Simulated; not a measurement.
# Gap series from Os(0001) / 4.0 Å vacuum / Os(0001), part 2 of 2

The current across several gaps between the same faces, first Os(0001) / 4.0 Å vacuum / Os(0001).

unnamed code; plane-wave DFT, PBE, PAW files; density and current solved under bias between two reservoirs (Landauer), atoms on ideal sites; PAW set soft_1.

So far. Step 2 (The sweep at 4.0 Å): I/V at 0.4 V is 0.2114 G0 per cell.

### 3. Gap of 5.5 Å, plane to plane

The electrodes are moved to 5.5 Å; the physical settings stay.

The cell differs from the one that the last finished run ended in (c 65.517 → 67.017 Å).

File input.yaml:

```yaml
crystal:
  lattice:
    - [2.7341, 0.0, 0.0]
    - [-1.36705, 2.3678000565, 0.0]
    - [0.0, 0.0, 67.0167]
  atoms:
    - { symbol: Os, position: [0.3333333333, 0.6666666667, 0.104451577] }
    - { symbol: Os, position: [0.6666666667, 0.3333333333, 0.1366801111] }
    - { symbol: Os, position: [0.3333333333, 0.6666666667, 0.1689086452] }
    - { symbol: Os, position: [0.6666666667, 0.3333333333, 0.2011371792] }
    - { symbol: Os, position: [0.3333333333, 0.6666666667, 0.2333657133] }
    - { symbol: Os, position: [0.6666666667, 0.3333333333, 0.2655942474] }
    - { symbol: Os, position: [0.3333333333, 0.6666666667, 0.2978227815] }
    - { symbol: Os, position: [0.6666666667, 0.3333333333, 0.3300513156] }
    - { symbol: Os, position: [0.3333333333, 0.6666666667, 0.3622798496] }
    - { symbol: Os, position: [0.6666666667, 0.3333333333, 0.3945083837] }
    - { symbol: Os, position: [0.3333333333, 0.6666666667, 0.4267369178] }
    - { symbol: Os, position: [0.6666666667, 0.3333333333, 0.4589654519] }
    - { symbol: Os, position: [0.6666666667, 0.3333333333, 0.5410345481] }
    - { symbol: Os, position: [0.3333333333, 0.6666666667, 0.5732630822] }
    - { symbol: Os, position: [0.6666666667, 0.3333333333, 0.6054916163] }
    - { symbol: Os, position: [0.3333333333, 0.6666666667, 0.6377201504] }
    - { symbol: Os, position: [0.6666666667, 0.3333333333, 0.6699486844] }
    - { symbol: Os, position: [0.3333333333, 0.6666666667, 0.7021772185] }
    - { symbol: Os, position: [0.6666666667, 0.3333333333, 0.7344057526] }
    - { symbol: Os, position: [0.3333333333, 0.6666666667, 0.7666342867] }
    - { symbol: Os, position: [0.6666666667, 0.3333333333, 0.7988628208] }
    - { symbol: Os, position: [0.3333333333, 0.6666666667, 0.8310913548] }
    - { symbol: Os, position: [0.6666666667, 0.3333333333, 0.8633198889] }
    - { symbol: Os, position: [0.3333333333, 0.6666666667, 0.895548423] }
kpoints:
  mp_grid: { grid: [8, 8, 1] }
hamiltonian:
  xc: pbe
  pseudopotentials: { kind: paw, paw: { folder: soft_1 } }
scf:
  occupations: { method: fermi_dirac, width: 0.1 }
  max_iter: 80
output:
  current_voltage:
    leads: [[5, 7], [17, 19]]
    bias: [0.4, 0.8]
    kmesh: [24, 24]
    de: 0.036
    electrode_ends: [11, 12]
  write_potential: true
  write_density: true
  volumetric_format: npy
```

The run is started by

```bash
dft run input.yaml --threads 4 --pin off --max-ram 15360MiB --backend cpu --events-out ev --progress --plain --runs-dir out
```

Numbers of over 12 decimals in the logs are rounded to 6 here.

Log:

```text
[...]
Crystal: 24 atoms, lattice volume = 433.853 Å³
Basis set: ecut = 420 eV, 8545 PW (Γ)
Bands: 231, of which v1, the nominal top of the filled ones, is band 192 counted from 1 (191 counted from 0)
Symmetry: 12 space group operations
[...]
k-points: 10 of 64 (time reversal used)
[...]
SCF iter   1: F=—  HF=-273262.164534 eV  |F-HF|=—  |Δ(HF+E_count)|=         —  Δρ=5.41e-2  dr2=4.40e1  ethr=3.10e-3  ⟨swp⟩=7.3  Hψ=9265  notcnv=0  defer=17
[...]
SCF iter  12: F=-273257.639774 eV  HF=-273257.639774 eV  |F-HF|=9.20e-9  |Δ(HF+E_count)|=   3.48e-8  Δρ=1.74e-6  dr2=1.08e-8  ethr=2.60e-11  ⟨swp⟩=8.9  Hψ=6517  notcnv=0
SCF 1 converged in 12 iterations: F = -273257.639774 eV  dr2 = 1.08e-8
[...]
bias +0 V, iteration  1: dr2 2.09e-1 eV, mean Fermi level 18.9125 eV
bias +0 V, iteration  2: dr2 7.92e-3 eV, mean Fermi level 18.9139 eV
bias +0 V, iteration  3: dr2 9.60e-4 eV, mean Fermi level 18.9147 eV
bias +0 V, iteration  4: dr2 8.40e-5 eV, mean Fermi level 18.9150 eV
bias +0 V, iteration  5: dr2 6.47e-6 eV, mean Fermi level 18.9151 eV
bias +0 V, iteration  6: dr2 3.83e-7 eV, mean Fermi level 18.9152 eV
bias +0 V, iteration  7: dr2 3.14e-8 eV, mean Fermi level 18.9152 eV
bias +0.4 V, iteration  1: dr2 1.95e2 eV, mean Fermi level 18.9274 eV
bias +0.4 V, iteration  2: dr2 4.81e1 eV, mean Fermi level 18.9189 eV
bias +0.4 V, iteration  3: dr2 3.12e-1 eV, mean Fermi level 18.9163 eV
bias +0.4 V, iteration  4: dr2 2.34e-2 eV, mean Fermi level 18.9158 eV
bias +0.4 V, iteration  5: dr2 8.59e-4 eV, mean Fermi level 18.9157 eV
bias +0.4 V, iteration  6: dr2 2.47e-5 eV, mean Fermi level 18.9153 eV
bias +0.4 V, iteration  7: dr2 8.76e-6 eV, mean Fermi level 18.9153 eV
bias +0.4 V, iteration  8: dr2 1.73e-6 eV, mean Fermi level 18.9153 eV
bias +0.4 V, iteration  9: dr2 1.66e-7 eV, mean Fermi level 18.9153 eV
bias +0.4 V, iteration 10: dr2 1.00e-8 eV, mean Fermi level 18.9153 eV
bias +0.8 V, iteration  1: dr2 1.99e-1 eV, mean Fermi level 18.9157 eV
bias +0.8 V, iteration  2: dr2 2.89e-2 eV, mean Fermi level 18.9154 eV
bias +0.8 V, iteration  3: dr2 1.95e-3 eV, mean Fermi level 18.9153 eV
bias +0.8 V, iteration  4: dr2 1.12e-4 eV, mean Fermi level 18.9152 eV
bias +0.8 V, iteration  5: dr2 1.96e-5 eV, mean Fermi level 18.9152 eV
bias +0.8 V, iteration  6: dr2 5.84e-7 eV, mean Fermi level 18.9152 eV
bias +0.8 V, iteration  7: dr2 8.04e-8 eV, mean Fermi level 18.9152 eV
transmission: 292 of 2806 steps passed
transmission: 568 of 2806 steps passed
[...]
transmission: 2806 of 2806 steps passed
[...]
SCF converged after 12 iterations
Free energy (F): -273257.639774 eV
[...]
Internal energy: -273257.105247 eV  (E = F + TS)
E sigma→0 (E₀):  -273257.372511 eV
Entropy (-TS):   -0.534527 eV (-22.272 meV/atom)
Fermi energy:    18.905358 eV
[...]
--- Band table (eV; the first three rows and the last of 10) ---
  k-point 0: bands = [... 188 lower, 17.5253, 17.5253, 17.5253, 17.5477, 17.8439, 17.8439, 17.8440, 17.8440, ... 35 higher]
  k-point 1: bands = [... 188 lower, 17.2473, 17.2473, 17.3905, 17.3905, 17.4769, 17.5397, 17.5451, 17.5969, ... 35 higher]
  k-point 2: bands = [... 188 lower, 18.1165, 18.1165, 18.1716, 18.1972, 18.2444, 18.2831, 18.4681, 18.4681, ... 35 higher]
  k-point 9: bands = [... 188 lower, 19.8599, 19.8812, 19.8903, 19.9083, 20.2663, 20.2665, 20.3153, 20.3159, ... 35 higher]
--- Current–voltage curve ---
[...]
electrodes : end at 30.76 and 36.26 Å
  density    : 256 bands, filled at a thermal energy of 1.000e-1 eV; current at 300 K
[...]
+0.4     8.1697e-7           8.3156e-7            8.1494e-7      5.8595e-11     +0.381           4.89e-3           57.8   10
[...]
At 0 V the conductance is 3.1760e-6 S, 4.9059e13 S/m².
```

It took 10 min on 4 threads of Arm Neoverse V1, shared host; peak memory 2.7 GiB.

This step gave:

* free energy: -273257.6398 eV
* energy at zero smearing: -273257.3725 eV
* Fermi energy: 18.91 eV
* conductance at 0 V: 4.91e13 S/m²
* conductance at 0 V per cell: 0.04099 G₀
* current at 0.4 V: 8.17e-7 A
* voltage drop at 0.4 V: 0.3809 V
* current at 0.8 V: 1.82e-6 A
* voltage drop at 0.8 V: 0.7781 V
* I/V at the lowest positive bias, per cell: 0.02636 G₀

Cell area 6.474 Å². Current through one cell, I against bias:

```
bias (V)  current through one cell, I (μA)
   0.000                                 0
   0.400                             0.817
   0.800                              1.82
```

Curves for up to five of the biases; the window between the two Fermi levels is ±V/2. The transmission per spin, zone mean by energy, zero at the mean Fermi level; read off at these points:

```
energy (eV)     0 V   0.4 V   0.8 V
     -0.684       -       -  0.0353
     -0.648       -       -  0.0466
     -0.576       -       -  0.0375
     -0.540       -       -  0.0431
     -0.504       -       -  0.0455
     -0.432       -  0.0559  0.0437
     -0.396       -  0.0563  0.0387
     -0.360       -  0.0457  0.0345
     -0.324       -  0.0439  0.0344
     -0.252  0.0674  0.0402  0.0476
     -0.216  0.0530  0.0392  0.0398
     -0.180  0.0461  0.0364  0.0371
     -0.108  0.0305  0.0320  0.0347
     -0.072  0.0288  0.0303  0.0343
     -0.036  0.0490  0.0270  0.0349
      0.000  0.0521  0.0243  0.0331
      0.036  0.0292  0.0219  0.0291
      0.072  0.0277  0.0200  0.0257
      0.108  0.0279  0.0188  0.0227
      0.180  0.0319  0.0214  0.0199
      0.216  0.0434  0.0253  0.0181
      0.252  0.0578  0.0189  0.0181
      0.324       -  0.0155  0.0235
      0.360       -  0.0151  0.0209
      0.396       -  0.0163  0.0173
      0.432       -  0.0149  0.0153
      0.504       -       -  0.0137
      0.540       -       -  0.0140
      0.576       -       -  0.0140
      0.648       -       -  0.0143
      0.684       -       -  0.0157
```

The open channels of the leads at 0 V, zone mean by energy, zero at the Fermi level:

```
energy (eV)  channels left  channels right
     -0.288           1.28            1.28
     -0.252           1.26            1.26
     -0.216           1.26            1.26
     -0.180           1.22            1.22
     -0.144           1.16            1.16
     -0.108           1.16            1.16
     -0.072           1.17            1.17
     -0.036           1.17            1.17
      0.000           1.20            1.20
      0.036           1.20            1.20
      0.072           1.18            1.18
      0.108           1.28            1.28
      0.144           1.30            1.30
      0.180           1.28            1.28
      0.216           1.20            1.20
      0.252           1.20            1.20
      0.288           1.20            1.20
```

Table of Hartree potential energy less that at 0 V, planar mean by z:

```
z (Å)  0.4 V (eV)  0.8 V (eV)
  2.5      0.0952       0.191
  5.0       0.185       0.371
  7.5       0.200       0.400
 10.0       0.201       0.401
 12.5       0.200       0.399
 15.0       0.198       0.397
 17.5       0.196       0.394
 20.0       0.193       0.391
 22.5       0.189       0.389
 25.0       0.185       0.386
 27.5       0.185       0.387
 30.0       0.188       0.386
 32.5       0.134       0.273
 35.0      -0.155      -0.346
 37.5      -0.181      -0.382
 40.0      -0.187      -0.388
 42.5      -0.192      -0.391
 45.0      -0.194      -0.391
 47.5      -0.194      -0.389
 50.0      -0.197      -0.393
 52.5      -0.198      -0.397
 55.0      -0.200      -0.399
 57.5      -0.201      -0.401
 60.0      -0.200      -0.400
 62.5      -0.171      -0.341
 65.0     -0.0788      -0.156
```

I/V at 0.4 V is 0.02636 G0 per cell, against 0.2114 at 4 Å. The conductance at 0 V is 1.6 times that: the 0 V transmission averaged over ±0.2 eV is 0.036; the step from there to 0.026 is the change of the transmission under bias.

By hand for the two widest gaps: β = ln(0.211/0.0264) / (5.5 − 4) Å = 1.39 Å⁻¹, and ħ²β²/8m = 0.9525 eV Å² × β² = 1.84 eV.

### 4. Differences of the sweep at 4.0 Å

This step: plane-wave DFT, PBE, PAW files; density and current solved under bias between two reservoirs (Landauer), differences of the sweep; PAW set soft_1.

Table of dI/dV by differences by bias:

```
bias (V)  dI/dV by differences (G0 a cell)
   0.200                             0.211
   0.600                             0.215
```

### 5. Differences of the sweep at 5.5 Å

dI/dV by differences against bias:

```
bias (V)  dI/dV by differences (G0 a cell)
   0.200                            0.0264
   0.600                            0.0324
```

### 6. The decay with the gap

This step: plane-wave DFT, PBE, PAW files; density and current solved under bias between two reservoirs (Landauer), atoms on ideal sites; fit of ln against the gap; PAW set soft_1.

The conductance at 0 V by gap:

```
gap (Å)  conductance at 0 V (S/m²)
  4.000                     2.6e14
  5.500                     4.9e13
```

Current at 0.8 V against gap:

```
gap (Å)  current at 0.8 V (μA)
  4.000                   13.2
  5.500                   1.82
```

### 7. Summary of results

| Quantity | Value |
| --- | --- |
| I/V at 0.4 V, gap 4 Å | 0.2114 G0 per cell |
| I/V at 0.4 V, gap 5.5 Å | 0.02636 G0 per cell |
| decay constant β between the two widest gaps | 1.39 Å⁻¹ |
| apparent barrier ħ²β²/8m from the widest gaps | 1.84 eV |

**Reading.** Between the two widest gaps the current (at 0.4 V) falls by a factor of 4.0 per ångström (β = 1.4 Å⁻¹), an apparent barrier of 1.8 eV. The gaps are counted from plane to plane of nuclei. That is far under a work function; overlap of the surface potentials can't be assumed to explain it, and resonant states of the two faces may carry the current. The conductance at 0 V is 1.6 times I/V at 5.5 Å. At 5.5 Å the 0 V transmission averaged over ±0.2 eV is 0.036; the step from there to 0.026 is the change of the transmission under bias. The decay is taken from the current. At 0.8 V the share of the bias that falls between the cuts in the two leads rises from 80 % at 4 Å to 97.3 % at 5.5 Å. On every other k-point the current at 5.5 Å differs by up to 5.4 % (at 0.8 V), a sign, though no proof, that the mesh serves. Spin-orbit coupling is left out, which matters for Os.

[Logs are printed without paths, hosts, clocks, repeated set-up lines and the standing remarks that a program may print on its own settings, such as how far it seeks lower states.]

[Hosts, paths, dates, database ids (printed as entryN), source tags and the programs' standing remarks are cut or masked in the printed files.]
